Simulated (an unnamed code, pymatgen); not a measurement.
## Diffraction from AlZnSi with Al on site 3 exchanged with Zn on site 1

Space group P-6m2 (no. 187), a = 4.4047 Å, c = 2.8445 Å.

| site | atom | x | y | z |
| --- | --- | --- | --- | --- |
| 1a | Zn | 0 | 0 | 0 |
| 1d | Si | 1/3 | 2/3 | 1/2 |
| 1f | Al | 2/3 | 1/3 | 1/2 |

A made-up structure: cell and coordinates come from a PBEsol relaxation of a made-up starting structure.

Simulated with pymatgen: kinematic powder X-ray diffraction, neutral independent atoms without anomalous dispersion, Lorentz-polarisation factor of an unpolarised beam without monochromator; isotropic B of 1.02 Å² (Zn), 1.26 Å² (Si) and 1.33 Å² (Al).

Radiation: Mo Kα1 X-rays, λ = 0.7093 Å; lines of intensity 0.1 or more. Sites are counted in the order of the table. The series: Al on site 3 exchanged with Zn on site 1. At x = 0.4 the mixed sites hold 0.6 Zn, 0.4 Al (multiplicity 1); 0.6 Al, 0.4 Zn (multiplicity 1), and the other members scale with x.

The cell is held, so positions stay and only intensities move (strongest line of each pattern = 100).

| 2θ (°) | hkl | x = 0 | 0.05 | 0.08 | 0.4 |
| --- | --- | --- | --- | --- | --- |
| 10.67 | 100 | 36.9 | 32.1 | 29.4 | 10.7 |
| 14.32 | 001 | 0.8 | 0.4 | 0.2 | 1.5 |
| 17.89 | 101 | 100.0 | 100.0 | 100.0 | 100.0 |
| 18.53 | 110 | 73.2 | 74.9 | 75.9 | 86.5 |
| 21.43 | 200 | 5.9 | 5.1 | 4.7 | 1.8 |
| 23.50 | 111 | 1.3 | 0.8 | 0.5 | 1.8 |
| 25.87 | 201 | 30.4 | 30.4 | 30.4 | 30.4 |
| 28.48 | 210 | 4.3 | 3.8 | 3.4 | 1.3 |
| 28.88 | 002 | 5.5 | 5.7 | 5.8 | 6.5 |
| 30.87 | 102 | 3.1 | 2.7 | 2.5 | 0.9 |
| 32.02 | 211 | 27.3 | 27.3 | 27.3 | 27.3 |
| 32.39 | 300 | 10.7 | 10.9 | 11.0 | 12.6 |
| 34.53 | 112 | 16.3 | 16.7 | 16.9 | 19.3 |
| 35.58 | 301 | 0.2 | 0.1 | <0.1 | 0.4 |
| 36.25 | 202 | 1.6 | 1.4 | 1.3 | 0.5 |
| 37.58 | 220 | 5.6 | 5.7 | 5.8 | 6.6 |
| 39.17 | 310 | 1.1 | 1.0 | 0.9 | 0.3 |
| 40.41 | 221 | 0.1 | <0.1 | <0.1 | 0.2 |
| 41.01 | 212 | 1.8 | 1.6 | 1.4 | 0.5 |
| 41.91 | 311 | 8.1 | 8.1 | 8.1 | 8.1 |
| 43.66 | 400 | 0.3 | 0.3 | 0.3 | <0.1 |
| 43.94 | 302 | 5.2 | 5.3 | 5.4 | 6.1 |
| 45.34 | 103 | 2.7 | 2.7 | 2.7 | 2.7 |
| 46.19 | 401 | 2.4 | 2.4 | 2.4 | 2.4 |
| 47.81 | 320 | 0.4 | 0.4 | 0.3 | 0.1 |
| 48.07 | 222 | 3.1 | 3.2 | 3.3 | 3.7 |
| 49.38 | 203 | 1.7 | 1.7 | 1.7 | 1.6 |
| 49.39 | 312 | 0.7 | 0.6 | 0.6 | 0.2 |

Among lines that reach an intensity of 2 and stay in both lists, at x = 0.4 110 rises most in proportion (73.2 to 86.5) and 100 falls most (36.9 to 10.7). Each list is scaled to its own strongest line, so a change of that line moves all others; ratios of lines are what counts.

The contrast between Al and Zn is 17 electrons for X-rays and 2.23 fm for neutrons (3.449 and 5.68 fm).

Q: Read x from I(110) = 83.31, I(100) = 14.24.

The ratio I(110)/I(100) runs 1.987 at 0, 2.335 at 0.05, 2.585 at 0.08, 8.104 at 0.4. The sample's 5.850 interpolates to 0.309 on a logarithmic scale of the ratio; the value used was 0.3.

The same ends with neutrons of λ = 1 Å (no thermal factor), 2θ from 1° to 50°, the lines of either list (24 at most); a dash means under 0.1:

```
2θ (°)  hkl  x = 0    0.4
 15.06  100    6.0    0.5
 20.25  001    1.1    4.3
 25.33  101  100.0   99.1
 26.25  110   91.3  100.0
 30.40  200    1.5    0.1
 33.37  111    2.4    9.9
 36.80  201   49.6   49.2
 40.58  210    1.8    0.2
 41.16  002   13.2   14.5
 44.07  102    1.6    0.1
 45.76  211   67.4   66.7
 46.31  300   32.2   35.3
 49.48  112   57.6   63.1
```

Wall times in the study that this comes from, which may hold more runs than are used here (AlZnSi), all on 4 threads of Arm Neoverse N1, shared host:

| program | run | level | atoms | k-mesh | cutoff | runs | wall time |
| --- | --- | --- | --- | --- | --- | --- | --- |
| pymatgen | X-ray powder pattern | – | – | – | – | 5 | 1.9 to 2 s each |
| pymatgen | neutron powder pattern | – | – | – | – | 2 | 2 s each |
| unnamed code | cell relaxation | PBEsol | 3 | 9×9×7 | 420 eV | 1 | 25 s |

[Logs are printed without paths, hosts, clocks, repeated set-up lines and the standing remarks that a program may print on its own settings, such as how far it seeks lower states.]

[A formula made up here can match a known compound.]
